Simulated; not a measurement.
**How the conductance of NiSi2/Si/NiSi2 changes with thickness**

How fast does the current through NiSi2/Si/NiSi2 fall with each added layer? Both electrodes are NiSi2 fluorite(111); the barrier is Si diamond(111) (whole bilayers). In the first transport cell, after relaxation, the nearest pair of electrode and barrier is Si–Si at 2.36 Å, along the normal, at the lower face and Si–Si at 2.36 Å, along the normal, at the upper one. All share a net of side 3.84 Å, which strains the lower electrode by +0.0 % and the barrier by -0.7 %, against typed lattice constants near PBE's. The first steps treat the bulk electrodes alone.

Program: an electronic-structure code. Level of theory: PBE DFT, plane waves, PAW files, in the first sound run; inputs show where later runs differ. Results are calculated unless marked as measured.

## 1. Starting point

Symmetry: Fm-3m, No. 225, cubic system. Conventional cell: a = 5.430 Å, b = 5.430 Å, c = 5.430 Å, α = 90.00°, β = 90.00°, γ = 90.00°. Si has 4 Ni at 2.35 Å nearest. Nearest to Ni lie 8 Si at 2.35 Å. Farther neighbours are not listed.

## 2. The strained electrode

The electrode is held to the junction's net and relaxed along the normal; its spacing is used for the ideal lead layers.

input.yaml

```yaml
crystal:
  lattice:
    - [3.84, 0.0, 0.0]
    - [-1.92, 3.3255375505, 0.0]
    - [0.0, 0.0, 9.4043325761]
  atoms:
    - { symbol: Si, position: [0.0, 0.0, 0.0] }
    - { symbol: Ni, position: [0.3333333333, 0.6666666667, 0.0833333333] }
    - { symbol: Si, position: [0.6666666667, 0.3333333333, 0.1666666667] }
    - { symbol: Si, position: [0.3333333333, 0.6666666667, 0.3333333333] }
    - { symbol: Ni, position: [0.6666666667, 0.3333333333, 0.4166666667] }
    - { symbol: Si, position: [0.0, 0.0, 0.5] }
    - { symbol: Si, position: [0.6666666667, 0.3333333333, 0.6666666667] }
    - { symbol: Ni, position: [0.0, 0.0, 0.75] }
    - { symbol: Si, position: [0.3333333333, 0.6666666667, 0.8333333333] }
kpoints:
  mp_grid: { grid: [12, 12, 3] }
scf:
  occupations: { method: fermi_dirac, width: 0.1 }
  max_iter: 150
hamiltonian:
  xc: pbe
relax:
  f_tol: 0.01
  max_steps: 40
  cell: { fix: [a, b, angles] }
```

The run is started by

```
dft run input.yaml --threads 8 --pin off --max-ram 24576MiB --backend cpu --events-out ev --progress --plain --runs-dir out
```

Numbers of over 12 decimals in the logs are rounded to 6 here.

The program printed:

```text
Engine: dft, aarch64-unknown-linux-gnu
Pseudopotentials: kind: paw
Pseudopotential: Si, paw, valence charge 4, recommended cutoff 420 eV (normal), Si.paw
Pseudopotential: Ni, paw, valence charge 18, recommended cutoff 420 eV (normal), Ni.paw
Functional definition: PBE
  parameter kappa = 0.804
  parameter beta = 0.066725
  exchange = pbe_x(kappa = kappa, mu = beta*pi^2/3)
  correlation = pbe_c(beta = beta)
Crystal: 9 atoms, lattice volume = 120.094 Å³
Basis set: ecut = 420 eV, 2287 PW (Γ), exchange–correlation on 54×54×128 points (8 copies of the dense FFT grid, shifted against one another)
Bands: 48, of which v1, the nominal top of the filled ones, is band 39 counted from 1 (38 counted from 0)
Symmetry: 36 space group operations
Space group: R-3m (ITA 166), of the structure as read, at distance tolerance 4.9e-5 Å
k-points: 50 of 432
Non-local potential: Si, projectors of the file, l = 0: 2, l = 1: 2, l = 2: 2
Non-local potential: Ni, projectors of the file, l = 0: 3, l = 1: 2, l = 2: 3, l = 3: 1
PAW form: soft (Blöchl's): semilocal exchange-correlation on the pseudo side does not see the compensation charge
PAW one-centre angular grid: Si, 110 points (default); XC on 64 Gauss nodes
PAW one-centre angular grid: Ni, 590 points (default); XC on 64 Gauss nodes
Initial density: superposition of atomic densities (neutral atoms: chi_scale 0, normalization atom), corrected by the library's trained network
Initial wavefunctions: pseudopotential atomic-orbital guess
Functional: x = pbe(κ = 0.804, μ = 0.219515), c = pbe(β = 0.066725)
SCF iter   1: F=—  HF=-21337.252619 eV  |F-HF|=—  |Δ(HF+E_count)|=         —  Δρ=1.04e-2  dr2=9.32e-2  ethr=1.77e-3  ⟨swp⟩=7.7  Hψ=10336  notcnv=0  defer=3
preconditioner: auto → Kerker (q_TF=auto, 2.539 Å⁻¹)  [metal: Δε(μ)=0.023 eV  Ē_g=7.331 eV  σ=0.100 eV  W_gap=0.06  n_scr=36 (ndim 8)  ℏωp=24.9 eV  f_vac=0.000  D(μ)=2.76/eV (n_scr^D=24)]
SCF iter   2: F=—  HF=-21337.243995 eV  |F-HF|=—  |Δ(HF+E_count)|=   8.62e-3  Δρ=4.22e-3  dr2=1.86e-2  ethr=1.19e-4  ⟨swp⟩=2.0  Hψ=3009  notcnv=0  defer=3
SCF iter   3: F=—  HF=-21337.242061 eV  |F-HF|=—  |Δ(HF+E_count)|=   1.93e-3  Δρ=5.38e-4  dr2=2.74e-4  ethr=2.38e-5  ⟨swp⟩=1.3  Hψ=2550  notcnv=0  defer=4
SCF iter   4: F=—  HF=-21337.242212 eV  |F-HF|=—  |Δ(HF+E_count)|=   1.51e-4  Δρ=1.99e-4  dr2=6.31e-5  ethr=3.51e-7  ⟨swp⟩=2.0  Hψ=4302  notcnv=0  defer=4
SCF iter   5: F=—  HF=-21337.242202 eV  |F-HF|=—  |Δ(HF+E_count)|=   1.03e-5  Δρ=2.08e-4  dr2=3.77e-5  ethr=8.09e-8  ⟨swp⟩=2.0  Hψ=3741  notcnv=0  defer=4
SCF iter   6: F=—  HF=-21337.242205 eV  |F-HF|=—  |Δ(HF+E_count)|=   2.70e-6  Δρ=7.04e-5  dr2=5.37e-6  ethr=4.83e-8  ⟨swp⟩=2.0  Hψ=3339  notcnv=0  defer=4
SCF iter   7: F=—  HF=-21337.242206 eV  |F-HF|=—  |Δ(HF+E_count)|=   1.71e-6  Δρ=1.18e-5  dr2=2.37e-7  ethr=6.88e-9  ⟨swp⟩=2.0  Hψ=3258  notcnv=0  defer=4
SCF iter   8: F=-21337.242207 eV  HF=-21337.242207 eV  |F-HF|=2.59e-9  |Δ(HF+E_count)|=   1.48e-7  Δρ=2.73e-6  dr2=1.46e-8  ethr=1.28e-10  ⟨swp⟩=4.1  Hψ=8477  notcnv=0
SCF 1 converged in 8 iterations: F = -21337.242207 eV  dr2 = 1.46e-8
  greatest PAW one-centre occupation: 1.000 electrons in one spin orbital (limit 2), on the Ni atom at site 7 (counted from 0), in its partial waves of l = 1
relax step   1: F+E_penalty+E_count = -21337.24220659 eV  Δ(F+E_penalty+E_count) = +0.000e0 eV  max|allowed force component| = 3.279e-2 eV/Å  Δτ_max = 0.0000 Å  P = +1.161 GPa  Ω = 120.094 Å³  fix = [a, b, alpha, beta, gamma]  reactions: a +0.713, b +0.713 GPa  (8 SCF iters, dr2 threshold 1.00e-7 eV, accepted)
Crystal: 9 atoms, lattice volume = 120.669 Å³
Basis set: ecut = 420 eV, 2323 PW (Γ), exchange–correlation on 54×54×128 points (8 copies of the dense FFT grid, shifted against one another)
Initial density: handed on by an earlier stage of this run
Initial wavefunctions: those handed on with the density
iter 1 solved again at ethr=9.69e-7 eV; its pass at ethr=3.10e-3 eV (dr2=7.56e-4 eV) is discarded
SCF iter   1: F=—  HF=-21337.248298 eV  |F-HF|=—  |Δ(HF+E_count)|=         —  Δρ=9.92e-4  dr2=6.29e-4  ethr=9.69e-7  ⟨swp⟩=2.2  Hψ=11006  notcnv=0
preconditioner: auto → Kerker (q_TF=auto, 2.537 Å⁻¹)  [metal: Δε(μ)=0.019 eV  Ē_g=7.325 eV  σ=0.100 eV  W_gap=0.05  n_scr=36 (ndim 8)  ℏωp=24.8 eV  f_vac=0.002  D(μ)=2.71/eV (n_scr^D=24)]
SCF iter   2: F=—  HF=-21337.248177 eV  |F-HF|=—  |Δ(HF+E_count)|=   1.22e-4  Δρ=4.06e-4  dr2=1.28e-4  ethr=8.07e-7  ⟨swp⟩=1.1  Hψ=2476  notcnv=0
SCF iter   3: F=—  HF=-21337.248158 eV  |F-HF|=—  |Δ(HF+E_count)|=   1.81e-5  Δρ=1.87e-4  dr2=3.25e-5  ethr=1.64e-7  ⟨swp⟩=1.0  Hψ=2416  notcnv=0
SCF iter   4: F=—  HF=-21337.248156 eV  |F-HF|=—  |Δ(HF+E_count)|=   2.19e-6  Δρ=9.13e-5  dr2=9.64e-6  ethr=4.16e-8  ⟨swp⟩=2.2  Hψ=3501  notcnv=0
iter 5 did not close the SCF: its close was put off for the readings that it lacked (scf_convergence_deferred on its scf_iter line)
SCF iter   5: F=-21337.248157 eV  HF=-21337.248157 eV  |F-HF|=4.12e-8  |Δ(HF+E_count)|=   2.76e-7  Δρ=1.64e-5  dr2=4.60e-7  ethr=1.24e-8  ⟨swp⟩=1.8  Hψ=3168  notcnv=0
SCF iter   6: F=-21337.248157 eV  HF=-21337.248157 eV  |F-HF|=4.41e-9  |Δ(HF+E_count)|=   1.93e-7  Δρ=7.10e-6  dr2=5.70e-8  ethr=5.90e-10  ⟨swp⟩=2.9  Hψ=8806  notcnv=0
SCF 2 converged in 6 iterations: F = -21337.248157 eV  dr2 = 5.70e-8
relax step   2: F+E_penalty+E_count = -21337.24815675 eV  Δ(F+E_penalty+E_count) = -5.950e-3 eV  max|allowed force component| = 1.990e-2 eV/Å  Δτ_max = 0.0049 Å  P = +0.465 GPa  Ω = 120.669 Å³  energy of the carried Pulay correction = -1.587e-4 eV  fix = [a, b, alpha, beta, gamma]  reactions: a +0.236, b +0.236 GPa  (6 SCF iters, dr2 threshold 9.00e-7 eV, accepted)
Crystal: 9 atoms, lattice volume = 121.165 Å³
Basis set: ecut = 420 eV, 2335 PW (Γ), exchange–correlation on 54×54×128 points (8 copies of the dense FFT grid, shifted against one another)
iter 1 solved again at ethr=7.64e-7 eV; its pass at ethr=3.10e-3 eV (dr2=5.96e-4 eV) is discarded
SCF iter   1: F=—  HF=-21337.249874 eV  |F-HF|=—  |Δ(HF+E_count)|=         —  Δρ=8.74e-4  dr2=4.76e-4  ethr=7.64e-7  ⟨swp⟩=2.2  Hψ=10989  notcnv=0
preconditioner: auto → Kerker (q_TF=auto, 2.535 Å⁻¹)  [metal: Δε(μ)=0.044 eV  Ē_g=7.297 eV  σ=0.100 eV  W_gap=0.11  n_scr=36 (ndim 8)  ℏωp=24.8 eV  f_vac=0.002  D(μ)=2.69/eV (n_scr^D=24)]
SCF iter   2: F=—  HF=-21337.249773 eV  |F-HF|=—  |Δ(HF+E_count)|=   1.00e-4  Δρ=3.63e-4  dr2=1.00e-4  ethr=6.10e-7  ⟨swp⟩=1.1  Hψ=2476  notcnv=0
SCF iter   3: F=—  HF=-21337.249762 eV  |F-HF|=—  |Δ(HF+E_count)|=   1.17e-5  Δρ=1.65e-4  dr2=2.56e-5  ethr=1.29e-7  ⟨swp⟩=1.0  Hψ=2400  notcnv=0
SCF iter   4: F=—  HF=-21337.249760 eV  |F-HF|=—  |Δ(HF+E_count)|=   1.19e-6  Δρ=8.16e-5  dr2=7.75e-6  ethr=3.29e-8  ⟨swp⟩=2.2  Hψ=3626  notcnv=0
iter 5 did not close the SCF: its close was put off for the readings that it lacked (scf_convergence_deferred on its scf_iter line)
SCF iter   5: F=-21337.249761 eV  HF=-21337.249761 eV  |F-HF|=3.73e-8  |Δ(HF+E_count)|=   2.67e-7  Δρ=1.50e-5  dr2=3.75e-7  ethr=9.94e-9  ⟨swp⟩=1.8  Hψ=3233  notcnv=0
SCF iter   6: F=-21337.249761 eV  HF=-21337.249761 eV  |F-HF|=5.97e-10  |Δ(HF+E_count)|=   1.63e-7  Δρ=7.01e-6  dr2=5.41e-8  ethr=4.81e-10  ⟨swp⟩=2.9  Hψ=8591  notcnv=0
SCF 3 converged in 6 iterations: F = -21337.249761 eV  dr2 = 5.41e-8
relax step   3: F+E_penalty+E_count = -21337.24976079 eV  Δ(F+E_penalty+E_count) = -1.604e-3 eV  max|allowed force component| = 1.782e-3 eV/Å  Δτ_max = 0.0049 Å  P = -0.119 GPa  Ω = 121.165 Å³  energy of the carried Pulay correction = -2.952e-4 eV  fix = [a, b, alpha, beta, gamma]  reactions: a -0.178, b -0.178 GPa  (6 SCF iters, dr2 threshold 9.00e-7 eV, accepted)
Initial wavefunctions: pseudopotential atomic-orbital guess (no wavefunctions were taken with the density)
iter 1 solved again at ethr=3.71e-6 eV; its pass at ethr=3.10e-3 eV (dr2=2.90e-3 eV) is discarded
SCF iter   1: F=—  HF=-21337.249893 eV  |F-HF|=—  |Δ(HF+E_count)|=         —  Δρ=2.01e-4  dr2=1.08e-6  ethr=3.71e-6  ⟨swp⟩=2.8  Hψ=15269  notcnv=0
eigensolver tolerance schedule: the retry pair's looser diagonalisation over-reported the residual by 2694.29 of it (diagonalisation noise at an unbounded share of the residual, at the tolerance the schedule requests for it); recorded, not acted on — ethr = c·dr2/N_el stays at c = 1.0e-1
SCF iter   2: F=—  HF=-21337.250017 eV  |F-HF|=—  |Δ(HF+E_count)|=   1.24e-4  Δρ=1.02e-4  dr2=2.88e-7  ethr=1.38e-9  ⟨swp⟩=2.9  Hψ=4953  notcnv=0
SCF iter   3: F=—  HF=-21337.250077 eV  |F-HF|=—  |Δ(HF+E_count)|=   6.02e-5  Δρ=4.05e-6  dr2=1.59e-8  ethr=3.70e-10  ⟨swp⟩=1.0  Hψ=2404  notcnv=0
SCF iter   4: F=—  HF=-21337.250077 eV  |F-HF|=—  |Δ(HF+E_count)|=   4.97e-9  Δρ=1.12e-6  dr2=2.62e-9  ethr=2.03e-11  ⟨swp⟩=2.3  Hψ=3225  notcnv=0
SCF iter   5: F=—  HF=-21337.250077 eV  |F-HF|=—  |Δ(HF+E_count)|=   1.52e-9  Δρ=5.22e-7  dr2=5.96e-10  ethr=3.36e-12  ⟨swp⟩=2.1  Hψ=3513  notcnv=0
SCF iter   6: F=-21337.250077 eV  HF=-21337.250077 eV  |F-HF|=3.64e-12  |Δ(HF+E_count)|=  4.69e-10  Δρ=7.28e-8  dr2=5.77e-12  ethr=1.00e-12  ⟨swp⟩=3.1  Hψ=9645  notcnv=0
SCF 4 converged in 6 iterations: F = -21337.250077 eV  dr2 = 5.77e-12
relax step   4: F+E_penalty+E_count = -21337.25007692 eV  Δ(F+E_penalty+E_count) = -3.161e-4 eV  max|allowed force component| = 1.819e-3 eV/Å  Δτ_max = 0.0000 Å  P = -0.118 GPa  Ω = 121.165 Å³  fix = [a, b, alpha, beta, gamma]  reactions: a -0.178, b -0.178 GPa  stress off target by 2.66e-3 GPa on what of the cell is left free  SCF on the basis re-selected at this cell (its energy is not comparable with the rows above)  (6 SCF iters)
basis re-selected at this cell: Δ(F+E_penalty+E_count) = -3.161e-4 eV, ΔP = +0.001 GPa vs the last step (what re-selecting the basis moved, of the pressure what is left beyond the Pulay correction that the steps carried, after the strain that the cell walked since its last selection, with what the two solves' SCF thresholds leave and, on support functions, any second-order correction that the steps lacked; it is no m [...]
SCF converged after 6 iterations
Free energy (F): -21337.250077 eV
Harris-Foulkes:  -21337.250077 eV  (|F-HF|=3.64e-12)
Internal energy: -21337.161385 eV  (E = F + TS)
E sigma→0 (E₀):  -21337.205731 eV
Entropy (-TS):   -0.088692 eV (-9.855 meV/atom)
Fermi energy:    12.854146 eV
--- Per-component energies (eV) ---
  E_band       = -1054.656545
  E_kinetic    = 1107.518587
  E_local      = -14804.914020  (includes V_loc(G=0)·N_el)
  E_nonlocal   = 2038.793481
  E_hartree    = 6399.499183
  E_xc         = -596.351413
  E_vxc        = -623.499591  (∫ρ·V_xc dr)
  E_paw        = -7954.306847  (= ΣΔE_a)
  E_vpaw       = -1571.555133  (= ΣTr[D̂ρ^β])
  E_aug_tail   = 0.001692  (compensation charges beyond the density's cutoff)
  E_ewald      = -7527.402048
  E_smearing   = -0.088692  (= −TS)
  E_closure    = 0.000000  (closes the sum)
  Σ components = -21337.250077   (vs F -21337.250077, Δ=0.00e0)
--- Forces (eV/Å), atoms counted from 1 ---
  atom   1  Si     0.00000000    -0.00000000    -0.00181880
  atom   2  Ni     0.00000000     0.00000000     0.00000000
  atom   3  Si     0.00000000     0.00000000     0.00181880
  atom   4  Si     0.00000000    -0.00000000    -0.00181880
  atom   5  Ni     0.00000000     0.00000000     0.00000000
  atom   6  Si     0.00000000     0.00000000     0.00181880
  atom   7  Si     0.00000000    -0.00000000    -0.00181880
  atom   8  Ni     0.00000000    -0.00000000     0.00000000
  atom   9  Si     0.00000000     0.00000000     0.00181880
  max |Σ_I F_I| component: 1.85e-16 eV/Å
--- Stress (GPa, compression-positive) ---
       -0.177883       0.000000      -0.000000
        0.000000      -0.177883      -0.000000
        0.000000      -0.000000       0.002657
  P = ⅓ Tr σ = -0.1177 GPa (-1.177 kbar)
--- Relaxed structure (3 steps of the walk, 3 accepted, 1 SCFs on fresh bases) ---
  F+E_penalty+E_count = -21337.25007692 eV   max|allowed force component| = 1.819e-3 eV/Å   (the final SCF, on the basis selected at the relaxed cell)
  cell:  # Å, volume = 121.1654 Å³
    - [3.840000, 0, 0]
    - [-1.920000, 3.325538, 0]
    - [0, 0, 9.488240]
  atoms:
    - { symbol: Si, position: [0, 0, -0.00103581] }
    - { symbol: Ni, position: [0.333333, 0.666667, 0.083333] }
    - { symbol: Si, position: [0.666667, 0.333333, 0.167702] }
    - { symbol: Si, position: [0.333333, 0.666667, 0.332298] }
    - { symbol: Ni, position: [0.666667, 0.333333, 0.416667] }
    - { symbol: Si, position: [0, 0, 0.501036] }
    - { symbol: Si, position: [0.666667, 0.333333, 0.665631] }
    - { symbol: Ni, position: [0, 0, 0.75] }
    - { symbol: Si, position: [0.333333, 0.666667, 0.834369] }
```

Wall time 8 s (8 threads of Arm Neoverse V2, shared host); peak memory 0.73 GiB.

This run has no spin polarisation, although Ni can carry a moment.

Step by step:

| step | energy less that of the first step (eV) | largest force component (eV/Å) | pressure (GPa) | volume (Å³) |
| --- | --- | --- | --- | --- |
| 1 | 0.0000 | 0.0328 | 1.16 | 120.09 |
| 2 | -0.0060 | 0.0199 | 0.46 | 120.67 |
| 3 | -0.0076 | 0.0018 | -0.12 | 121.17 |
| 4* | -0.0079 | 0.0018 | -0.12 | 121.17 |

Relaxation steps marked * repeat the geometry before them on a plane-wave basis chosen anew for their cell, so energy and pressure can jump there.

The run keeps the 36 symmetry operations that it works with, so distortions that break them were not tested.

| cell as run | before | after | change |
| --- | --- | --- | --- |
| a (Å) | 3.840 | 3.840 | -0.0 % |
| b (Å) | 3.840 | 3.840 | -0.0 % |
| c (Å) | 9.404 | 9.488 | +0.9 % |
| volume (Å³/atom) | 13.34 | 13.46 | +0.9 % |

Numbers from this step:

| Property | Result |
| --- | --- |
| free energy | -21337.2501 eV |
| Fermi energy | 12.85 eV |
| pressure | -0.1177 GPa |

The relaxation ends with a largest force component of 0.0018 eV/Å.

(Part 1 of 6 ends here.)

[Logs are printed without paths, hosts, clocks, repeated set-up lines and the standing remarks that a program may print on its own settings, such as how far it seeks lower states.]

[Hosts, paths, dates, database ids (printed as entryN), source tags and the programs' standing remarks are cut or masked in the printed files.]
